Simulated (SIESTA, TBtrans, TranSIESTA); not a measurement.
# Green-function transport: Cu chain with one bond drawn out by 0.9 Å, part 2 of 4

How does Cu chain with one bond drawn out by 0.9 Å carry current as the voltage rises? The current runs along the third cell vector; the first and last atoms are layers of the leads.

SIESTA 5.4.2, TranSIESTA 5.4.2 and TBtrans 5.4.2; LDA, numerical atomic orbitals (SZP), PseudoDojo norm-conserving files converted to PSML; Green functions with half-infinite leads (the session's first sound run).

So far. Step 2 (The electrode): SIESTA lists orbital radii in bohr. The longest on the lead's atoms, 6.23 bohr, is 3.30 Å, so two such orbitals overlap up to 6.59 Å; the nearest atoms of layers two apart are 11.50 Å apart. The projectors of the pseudopotentials let the Hamiltonian reach a little farther than the overlap. Step 3 (The junction at zero bias): The open region is not held to a fixed charge; it ends 0.043 electron under neutrality, which can shift levels.

**4. T(E) at 0 V**

This step: LDA, numerical atomic orbitals (SZP), PseudoDojo norm-conserving files converted to PSML; open system by non-equilibrium Green functions (TBtrans 5.4.2).

T(E) comes from the Green function of the saved Hamiltonian with both leads attached, energy by energy.

Input file TBT.fdf:

```
TS.Voltage 0 eV
%block TBT.k
  1 0 0 0.0
  0 1 0 0.0
  0 0 1 0.0
%endblock TBT.k
%block TBT.Contour.line
  from -2.0125 eV to 2.0125 eV
  delta 0.025 eV
  method mid-rule
%endblock TBT.Contour.line
TBT.T.Bulk true
TBT.DOS.Gf true
TBT.T.Eig 3
TBT.Elecs.Eta 0.0001 eV
TBT.DOS.A true
TBT.Current.Orb true
%include DEV.fdf
```

Started as:

```console
$ OMP_NUM_THREADS=1 mpirun -n 2 tbtrans TBT.fdf > main.tbt0.out
```

Log:

```text
[set-up: chosen lines alone; mixer, timer, moment and ruler lines and repeats of a warning are left out throughout]
                           *  WELCOME TO TBtrans  *
reinit: Reading from file TBT.fdf
reinit: System Label: DEV
tbt: Number of transport k-points = 1
tbt: Electronic temperature (reference)             =  300.0000 K
tbt: No applied bias
tbt:           >> Electrodes <<
tbt: >> Left
tbt:   Chemical shift                               =    0.000000 eV
tbt:   Electronic temperature                       =  300.000000 K
tbt:   Electrode self-energy imaginary Eta          =  0.1000E-03 eV
tbt: >> Right
tbt:   Chemical shift                               =    0.000000 eV
tbt:   Electronic temperature                       =  300.000000 K
tbt:   Electrode self-energy imaginary Eta          =  0.1000E-03 eV
ts:              >> TBtrans contour <<
 Left principal cell is perfect!
 Right principal cell is perfect!
Region (4): [A]-device
  [ 5 -- 8 ]
  [ 1 -- 4 ]
  [ 5 -- 6 ]
  [ 9 -- 12 ]
  [ 7 -- 8 ]
Region (3): [TRI] device region
tbt: [memory] sum of electrode and sparse: 397.133 kB
tbt: Estimated file size of DEV.TBT.nc: 1.246 MB
[...]
Currents (ensure entire Fermi function window):
Left -> Right, V [V] / I [A]:  0.00000     V /  0.00000     A
Left -> Right, V [V] / P [W]:  0.00000     V /  0.00000     W
```

It took 2 s on 2 MPI ranks of Arm Neoverse V1, shared host; peak memory 0.18 GiB.

This step gave:

```yaml
transmission_at_the_fermi_level: 0.7437
open_channels_of_the_lead: 0.9995
conductance: 1.130 G₀
thermopower: 48.98 μV/K
```

One spin. Transmission against energy, zero at the Fermi level:

| energy (eV) | transmission |
| --- | --- |
| -2.000 | 0.396 |
| -1.900 | 0.430 |
| -1.800 | 0.462 |
| -1.700 | 0.49 |
| -1.600 | 0.516 |
| -1.500 | 0.547 |
| -1.400 | 0.568 |
| -1.300 | 0.582 |
| -1.200 | 0.589 |
| -1.100 | 0.594 |
| -1.000 | 0.600 |
| -0.900 | 0.615 |
| -0.800 | 0.730 |
| -0.750 | 0.973 |
| -0.700 | 0.696 |
| -0.600 | 0.865 |
| -0.500 | 1.01 |
| -0.400 | 1.13 |
| -0.300 | 1.28 |
| -0.200 | 1.48 |
| -0.100 | 1.84 |
| -0.075 | 1.98 |
| 0.000 | 0.744 |
| 0.100 | 0.806 |
| 0.200 | 0.837 |
| 0.300 | 0.856 |
| 0.400 | 0.870 |
| 0.500 | 0.882 |
| 0.600 | 0.893 |
| 0.700 | 0.903 |
| 0.800 | 0.913 |
| 0.900 | 0.923 |
| 1.000 | 0.933 |
| 1.100 | 0.943 |
| 1.200 | 0.953 |
| 1.300 | 0.962 |
| 1.400 | 0.971 |
| 1.500 | 0.979 |
| 1.600 | 0.987 |
| 1.700 | 0.993 |
| 1.800 | 0.997 |
| 1.900 | 1.000 |
| 2.000 | 1.000 |

Mulliken DOS an atom, one spin over height of the atomic layer and energy from the Fermi level.

Values in states/eV, 22 rows by 4 columns, each cell a mean:
```
0.1 0.1 0.1 0.1
0.1 0.1 0.1 0.1
0.1 0.1 0.1 0.1
0.1 0.1 0.1 0.1
0.1 0.1 0.1 0.1
0.1 0.1 0.1 0.1
0.1 0.1 0.1 0.1
0.1 0.2 0.2 0.1
0.1 0.2 0.2 0.1
0.2 0.2 0.2 0.2
0.2 0.3 0.3 0.2
3.7 3.3 3.3 3.7
5.1 6.1 6.1 5.1
6.0 3.5 3.5 6.0
1.6 2.4 2.4 1.6
0.8 1.7 1.7 0.8
1.0 1.5 1.5 1.0
1.9 1.2 1.2 1.9
2.5 0.8 0.8 2.5
1.6 0.4 0.4 1.6
0.2 0.2 0.2 0.2
0.2 0.2 0.2 0.2
```
Columns: height of the atomic layer (Å) from 10.3 to 18.1 (not evenly spaced); rows upwards: energy from the Fermi level (eV) from -2 to 2.

One spin. Open channels of the lead against energy, zero at the Fermi level:

energy (eV), open channels of the lead and a bar from the least value:
```
   -2.000       1.00 
   -1.900       1.00 
   -1.800       1.00 
   -1.700       1.00 
   -1.600       2.97 ############
   -1.500       2.99 ############
   -1.400       3.00 ############
   -1.300       3.00 ############
   -1.200       3.00 ############
   -1.100       3.00 ############
   -1.000       3.00 ############
   -0.900       3.00 ############
   -0.800       4.99 ########################
   -0.700       4.00 ##################
   -0.600       4.00 ##################
   -0.500       5.98 ##############################
   -0.400       5.98 ##############################
   -0.300       5.98 ##############################
   -0.200       4.00 ##################
   -0.100       3.99 ##################
    0.000       1.00 
    0.100       1.00 
    0.200       1.00 
    0.300       1.00 
    0.400       1.00 
    0.500       1.00 
    0.600       1.00 
    0.700       1.00 
    0.800       1.00 
    0.900       1.00 
    1.000       1.00 
    1.100       1.00 
    1.200       1.00 
    1.300       1.00 
    1.400       1.00 
    1.500       1.00 
    1.600       1.00 
    1.700       1.00 
    1.800       1.00 
    1.900       1.00 
    2.000       1.00
```

Eigenchannel transmission against energy, zero at the Fermi level:

| energy (eV) | channel 1 | channel 2 | channel 3 |
| --- | --- | --- | --- |
| -2.000 | 0.396 | 8.8e-11 | 7.6e-14 |
| -1.900 | 0.430 | 8.4e-11 | 3.1e-13 |
| -1.800 | 0.462 | 8.1e-11 | 1.8e-12 |
| -1.700 | 0.49 | 8.0e-11 | 2.5e-11 |
| -1.600 | 0.515 | 7.3e-4 | 7.3e-4 |
| -1.500 | 0.536 | 0.00537 | 0.00537 |
| -1.400 | 0.555 | 0.00669 | 0.00669 |
| -1.300 | 0.570 | 0.00585 | 0.00585 |
| -1.200 | 0.582 | 0.00336 | 0.00336 |
| -1.100 | 0.592 | 7.1e-4 | 7.1e-4 |
| -1.000 | 0.600 | 2.4e-4 | 2.4e-4 |
| -0.900 | 0.607 | 0.00408 | 0.00408 |
| -0.800 | 0.610 | 0.0935 | 0.0132 |
| -0.700 | 0.640 | 0.0275 | 0.0275 |
| -0.600 | 0.744 | 0.0472 | 0.0472 |
| -0.500 | 0.815 | 0.0737 | 0.0737 |
| -0.400 | 0.862 | 0.111 | 0.111 |
| -0.300 | 0.891 | 0.165 | 0.165 |
| -0.200 | 0.913 | 0.254 | 0.254 |
| -0.100 | 0.941 | 0.407 | 0.407 |
| 0.000 | 0.744 | 1.4e-6 | 1.4e-6 |
| 0.100 | 0.806 | 2.1e-9 | 2.1e-9 |
| 0.200 | 0.837 | 1.9e-10 | 1.9e-10 |
| 0.300 | 0.856 | 7.9e-11 | 4.2e-11 |
| 0.400 | 0.870 | 7.6e-11 | 1.4e-11 |
| 0.500 | 0.882 | 7.3e-11 | 6.0e-12 |
| 0.600 | 0.893 | 7.1e-11 | 3.1e-12 |
| 0.700 | 0.903 | 6.8e-11 | 1.9e-12 |
| 0.800 | 0.913 | 6.6e-11 | 1.3e-12 |
| 0.900 | 0.923 | 6.5e-11 | 9.9e-13 |
| 1.000 | 0.933 | 6.3e-11 | 8.2e-13 |
| 1.100 | 0.943 | 6.2e-11 | 7.4e-13 |
| 1.200 | 0.953 | 6.0e-11 | 7.3e-13 |
| 1.300 | 0.962 | 5.9e-11 | 7.6e-13 |
| 1.400 | 0.971 | 5.8e-11 | 8.7e-13 |
| 1.500 | 0.979 | 5.7e-11 | 1.1e-12 |
| 1.600 | 0.987 | 5.6e-11 | 1.4e-12 |
| 1.700 | 0.993 | 5.5e-11 | 1.9e-12 |
| 1.800 | 0.997 | 5.5e-11 | 3.0e-12 |
| 1.900 | 1.000 | 5.4e-11 | 5.0e-12 |
| 2.000 | 1.000 | 5.3e-11 | 9.4e-12 |

The conductance is 1.13 G0. That is a thermal mean; T at the Fermi level itself gives 0.744 G0. By hand: With G0 = 2e²/h = 77.48 µS, G = 1.13 × 77.48 µS = 87.6 µS, a resistance of 11.4 kΩ.

**5. Self-consistent junction under bias, bias 0.2 V**

This step: LDA, numerical atomic orbitals (SZP), PseudoDojo norm-conserving files converted to PSML; open system by non-equilibrium Green functions (TranSIESTA 5.4.2).

The lower lead's level is set to +0.1 eV and the upper one's to -0.1 eV. The run starts from the density of the voltage before, since a large jump in bias often fails to converge.

Input file DEV.fdf:

```
SystemLabel DEV
NumberOfAtoms 12
NumberOfSpecies 1
%block ChemicalSpeciesLabel
  1 29 Cu
%endblock ChemicalSpeciesLabel
LatticeConstant 1.0 Ang
%block LatticeVectors
  9.000000 0.000000 0.000000
  0.000000 9.000000 0.000000
  0.000000 0.000000 28.500000
%endblock LatticeVectors
AtomicCoordinatesFormat Ang
%block AtomicCoordinatesAndAtomicSpecies
  4.500000 4.500000 1.150000 1
  4.500000 4.500000 3.450000 1
  4.500000 4.500000 5.750000 1
  4.500000 4.500000 8.050000 1
  4.500000 4.500000 10.350000 1
  4.500000 4.500000 12.650000 1
  4.500000 4.500000 15.850000 1
  4.500000 4.500000 18.150000 1
  4.500000 4.500000 20.450000 1
  4.500000 4.500000 22.750000 1
  4.500000 4.500000 25.050000 1
  4.500000 4.500000 27.350000 1
%endblock AtomicCoordinatesAndAtomicSpecies
XC.Functional LDA
XC.Authors PW92
PAO.BasisSize SZP
PAO.EnergyShift 0.01 Ry
PAO.SplitNorm 0.15
Mesh.Cutoff 300 Ry
ElectronicTemperature 300 K
Spin non-polarized
MaxSCFIterations 120
SCF.MustConverge true
SCF.DM.Tolerance 0.002
SCF.H.Tolerance 0.03 eV
TS.SCF.DM.Tolerance 0.0001
TS.SCF.H.Tolerance 3.675e-04 Ry
SCF.Mixer.Method Pulay
SCF.Mixer.Weight 0.1
SCF.Mixer.History 4
WriteMullikenPop 1
%block kgrid.MonkhorstPack
  1 0 0 0.0
  0 1 0 0.0
  0 0 6 0.0
%endblock kgrid.MonkhorstPack
%block TS.Elecs
  Left
  Right
%endblock TS.Elecs
%block TS.Elec.Left
  HS ELEC.TSHS
  DM-init bulk
  chemical-potential Left
  semi-inf-direction -A3
  electrode-position 1
  bulk true
  Eta 0.0001 eV
  Out-of-core true
  tbt.Out-of-core false
%endblock TS.Elec.Left
%block TS.Elec.Right
  HS ELEC.TSHS
  DM-init bulk
  chemical-potential Right
  semi-inf-direction +A3
  electrode-position end -1
  bulk true
  Eta 0.0001 eV
  Out-of-core true
  tbt.Out-of-core false
%endblock TS.Elec.Right
%block TS.ChemPots
  Left
  Right
%endblock TS.ChemPots
%block TS.ChemPot.Left
  mu V/2
  contour.eq
    begin
      C-Left
      T-Left
    end
%endblock TS.ChemPot.Left
%block TS.Contour.C-Left
  part circle
  from -130.0 eV + V/2 to -10 kT + V/2
  points 40
  method g-legendre
%endblock TS.Contour.C-Left
%block TS.Contour.T-Left
  part tail
  from prev to inf
  points 10
  method g-fermi
%endblock TS.Contour.T-Left
%block TS.ChemPot.Right
  mu -V/2
  contour.eq
    begin
      C-Right
      T-Right
    end
%endblock TS.ChemPot.Right
%block TS.Contour.C-Right
  part circle
  from -130.0 eV - V/2 to -10 kT - V/2
  points 40
  method g-legendre
%endblock TS.Contour.C-Right
%block TS.Contour.T-Right
  part tail
  from prev to inf
  points 10
  method g-fermi
%endblock TS.Contour.T-Right
TS.Elecs.Neglect.Principal true
TS.Contours.Eq.Pole 2.5 eV
%block TS.Contours.nEq
  neq
%endblock TS.Contours.nEq
%block TS.Contour.nEq.neq
  part line
  from -|V|/2 - 5 kT to |V|/2 + 5 kT
  delta 0.02 eV
  method mid-rule
%endblock TS.Contour.nEq.neq
SaveElectrostaticPotential true
DM.UseSaveDM true
SolutionMethod transiesta
TS.Voltage 0.2 eV
TS.SCF.dQ.Converge false
TS.Contours.nEq.Eta 0.005 eV
```

Started as:

```console
$ OMP_NUM_THREADS=1 mpirun -n 2 siesta DEV.fdf > main.scf0.2.out
```

Log:

```text
[set-up: chosen lines alone; mixer, timer, moment and ruler lines and repeats of a warning are left out throughout]
                           *  WELCOME TO SIESTA  *
reinit: Reading from file DEV.fdf
reinit: System Label: DEV
Semicore shell(s) with  8 electrons included in the valence for Cu
# WARNING: This information might be incomplete!
siesta: System type = chain
initatomlists: Number of atoms, orbitals, and projectors:     12   156   216
redata: Spin configuration                          = none
redata: Mesh Cutoff                                 =   300.0000 Ry
redata: Max. number of SCF Iter                     =      120
Total number of electrons:   228.000000
siesta: k-grid: Number of k-points = 4
ts: Voltage                                         =    0.2000 Volts
ts: Electronic temperature                          =  300.000000 K
ts: Solution method                                 =    BTD
ts:           >> Electrodes <<
ts: >> Left
ts:   Semi-infinite direction for electrode         = negative wrt. E3
ts:   Chemical shift                                =    0.100000 eV
ts:   Electronic temperature                        =  300.000000 K
ts:   Bulk H, S in electrode region                 =    T
ts: >> Right
ts:   Semi-infinite direction for electrode         = positive wrt. E3
ts:   Chemical shift                                =   -0.100000 eV
ts:   Electronic temperature                        =  300.000000 K
ts:   Bulk H, S in electrode region                 =    T
ts:            >> Residual contour <<
ts:    Number of poles                              =   16
ts:    Number of poles                              =   16
ts:          >> Equilibrium contour <<
ts:         >> non-Equilibrium contour <<
 Left principal cell is perfect!
 Right principal cell is perfect!
Attempting to read DM, EDM from TSDE file... Succeeded...
                     *  WELCOME TO TRANSIESTA  *
InitMesh: MESH = 96 x 96 x 300 = 2764800
InitMesh: Mesh cutoff (required, used) =   300.000   306.235 Ry
[...]
transiesta: Charge distribution, target =    228.00000
Total charge                  [Q]  :    227.95723
Device                        [D]  :     75.53170
Left                          [E1] :    75.62279
Left                 / device [C1] :     0.40137
Right                         [E2] :    75.62279
Right                / device [C2] :     0.40137
Other                         [O]  :      0.37721
Excess charge                [dQ]  : -4.27715E-02
ts-q:         D        E1        C1        E2        C2         dQ
ts-q:    75.518    75.623     0.412    75.623     0.389 -0.572E-01
[...]
iscf     Eharris(eV)        E_KS(eV)     FreeEng(eV)     dDmax    Ef(eV) dHmax(eV)
ts-scf:    1   -73511.811499   -73512.494617   -73512.494617  0.050381 -3.362604  2.636891
ts-q:    74.937    75.623     0.405    75.623     0.422 -0.614E+00
ts-scf:    2   -73489.297331   -73505.338574   -73505.338574  0.343087 -3.362604 16.806446
ts-q:    75.998    75.623     0.412    75.623     0.413  0.446E+00
ts-scf:    3   -73513.994095   -73513.886163   -73513.886163  0.346569 -3.362604  5.697169
ts-q:    75.687    75.623     0.408    75.623     0.394  0.112E+00
ts-scf:    4   -73512.354027   -73513.260398   -73513.260398  0.036347 -3.362604  1.752672
ts-q:    75.573    75.623     0.406    75.623     0.396 -0.254E-02
ts-scf:    5   -73512.571851   -73512.945082   -73512.945082  0.017852 -3.362604  0.893405
ts-q:    75.565    75.623     0.404    75.623     0.397 -0.114E-01
ts-scf:    6   -73512.906331   -73512.927326   -73512.927326  0.004750 -3.362604  0.563000
ts-q:    75.526    75.623     0.402    75.623     0.400 -0.492E-01
ts-scf:    7   -73512.698491   -73512.820397   -73512.820397  0.007566 -3.362604  0.074665
ts-q:    75.535    75.623     0.403    75.623     0.399 -0.403E-01
ts-scf:    8   -73512.885756   -73512.852460   -73512.852460  0.001989 -3.362604  0.062920
ts-q:    75.532    75.623     0.403    75.623     0.400 -0.431E-01
ts-scf:    9   -73512.841820   -73512.847432   -73512.847432  0.000667 -3.362604  0.008997
ts-q:    75.531    75.623     0.403    75.623     0.400 -0.440E-01
ts-scf:   10   -73512.842804   -73512.845246   -73512.845246  0.000472 -3.362604  0.018492
ts-q:    75.532    75.623     0.403    75.623     0.400 -0.424E-01
ts-scf:   11   -73512.856036   -73512.850472   -73512.850472  0.000300 -3.362604  0.011424
ts-q:    75.532    75.623     0.403    75.623     0.400 -0.426E-01
ts-scf:   12   -73512.849104   -73512.849811   -73512.849811  0.000418 -3.362604  0.005393
ts-q:    75.532    75.623     0.402    75.623     0.400 -0.427E-01
ts-scf:   13   -73512.846979   -73512.848411   -73512.848411  0.000285 -3.362604  0.003900
ts-q:    75.532    75.623     0.402    75.623     0.400 -0.430E-01
ts-scf:   14   -73512.845346   -73512.846904   -73512.846904  0.000393 -3.362604  0.003860
ts-q:    75.532    75.623     0.402    75.623     0.400 -0.431E-01
ts-scf:   15   -73512.846389   -73512.846655   -73512.846655  0.000040 -3.362604  0.002462
SCF Convergence by DM+H criterion
max |DM_out - DM_in|         :     0.0000403037
max |H_out - H_in|      (eV) :     0.0024618812
     Q(TS) - Q(dev)          :    -0.0430837143
SCF cycle converged after 15 iterations
[...]
siesta: E_KS(eV) =           -61796.8191
[...]
Max    0.775227    constrained
[...]
Max    0.652923    constrained
[...]
transiesta: Charge distribution, target =    228.00000
Total charge                  [Q]  :    227.95692
Device                        [D]  :     75.53202
Left                          [E1] :    75.62279
Left                 / device [C1] :     0.40242
Right                         [E2] :    75.62279
Right                / device [C2] :     0.39969
Other                         [O]  :      0.37721
Excess charge                [dQ]  : -4.30837E-02
[...]
siesta: Final energy (eV):
siesta:  Band Struct. =   -8344.909970
siesta:       Kinetic =   28600.783322
siesta:       Hartree =   51921.016852
siesta:         Edftu =       0.000000
siesta:       Eso     =       0.000000
siesta:    Ext. field =       0.000000
siesta:         Exch. =   -6994.281550
siesta:         Corr. =    -539.565639
siesta:     Bulk bias =       0.000000
siesta:   Exch.-corr. =   -7533.847189
siesta:  Ion-electron = -132950.678790
siesta:       Ion-ion =   -1834.093313
siesta:       Ekinion =       0.000000
siesta: D3 dispersion =       0.000000
siesta:         Total =  -61796.819118
ts:         E-dN  =       3.987071
ts:     Band Stru =   -2765.718724
ts:       Kinetic =    9543.593951
ts:      Ion-elec = -125609.516957
ts:         Total =  -73512.846655
siesta:         Fermi =      -3.362604
siesta: Atomic forces (eV/Ang):
siesta:      1   -0.000000   -0.000000   -0.072637
siesta:      2   -0.000000   -0.000000    0.034431
siesta:      3   -0.000000   -0.000000    0.092956
siesta:      4   -0.000000   -0.000000   -0.422701
siesta:      5   -0.000000   -0.000000    0.342327
siesta:      6   -0.000000   -0.000000   -0.518308
siesta:      7   -0.000000   -0.000000    0.514646
siesta:      8   -0.000000   -0.000000   -0.652923
siesta:      9   -0.000000   -0.000000    0.775227
siesta:     10   -0.000000   -0.000000   -0.047288
siesta:     11   -0.000000   -0.000000   -0.023770
siesta:     12   -0.000000   -0.000000   -0.092682
siesta: ----------------------------------------
siesta:    Tot   -0.000000   -0.000000   -0.070720
[...]
WARNING: BASIS_ENTHALPY and BASIS_HARRIS_ENTHALPY files are deprecated. They will be removed in future releases.
[...]
Mulliken Atomic Populations:
Atom #   charge [q] valence [e]  Species
     1     0.000000   19.000000  Cu
     2     0.000000   19.000000  Cu
     3    -0.000478   19.000478  Cu
     4    -0.012126   19.012126  Cu
     5    -0.184833   19.184833  Cu
     6     0.215926   18.784074  Cu
     7     0.224699   18.775301  Cu
     8    -0.188864   19.188864  Cu
     9    -0.011078   19.011078  Cu
    10    -0.000162   19.000162  Cu
    11    -0.000000   19.000000  Cu
    12    -0.000000   19.000000  Cu
--------------------
 Total     0.043084
[...]
dhscf: Vacuum level (max, mean) =    0.130420   -0.075244 eV
[...]
Job completed
Job completed
```

Elapsed: 12 s, on 2 MPI ranks; peak memory 0.59 GiB.

This step gave:

```
excess charge of the open region : -0.0431 e
```

Electrostatic, mean over the points within 1.5 Å of the atoms' projections. The potential energy less that at 0 V, bias 0.2 V by z:

z (Å), potential energy less that at 0 V, bias 0.2 V (eV) and a bar from the least value:
```
        0      0.100 ##############################
        1      0.095 #############################
        2      0.090 #############################
        3      0.086 ############################
        4      0.081 ###########################
        5      0.077 ##########################
        6      0.073 ##########################
        7      0.070 #########################
        8      0.069 #########################
        9      0.089 ############################
       10      0.054 #######################
       11      0.032 ####################
       12      0.054 #######################
       13      0.058 ########################
       14      0.009 ################
       15     -0.033 ##########
       16     -0.059 ######
       17     -0.030 ##########
       18     -0.018 ############
       19     -0.074 ####
       20     -0.087 ##
       21     -0.075 ####
       22     -0.074 ####
       23     -0.077 ###
       24     -0.080 ###
       25     -0.084 ##
       26     -0.089 #
       27     -0.094 #
       28     -0.098
```

The open region is not held to a fixed charge; it ends 0.043 electron under neutrality, which can shift levels. Over a third of the bias falls in the electrode layers or within 2 Å of them; a longer scattering region was not tried.

[end of part 2 of 4]

[Logs are printed without paths, hosts, clocks, repeated set-up lines and the standing remarks that a program may print on its own settings, such as how far it seeks lower states.]

[Hosts, paths, dates, database ids (printed as entryN), source tags and the programs' standing remarks are cut or masked in the printed files.]

[The hand estimate by Mott's formula is printed only where it lies within 25 % of the full integral.]
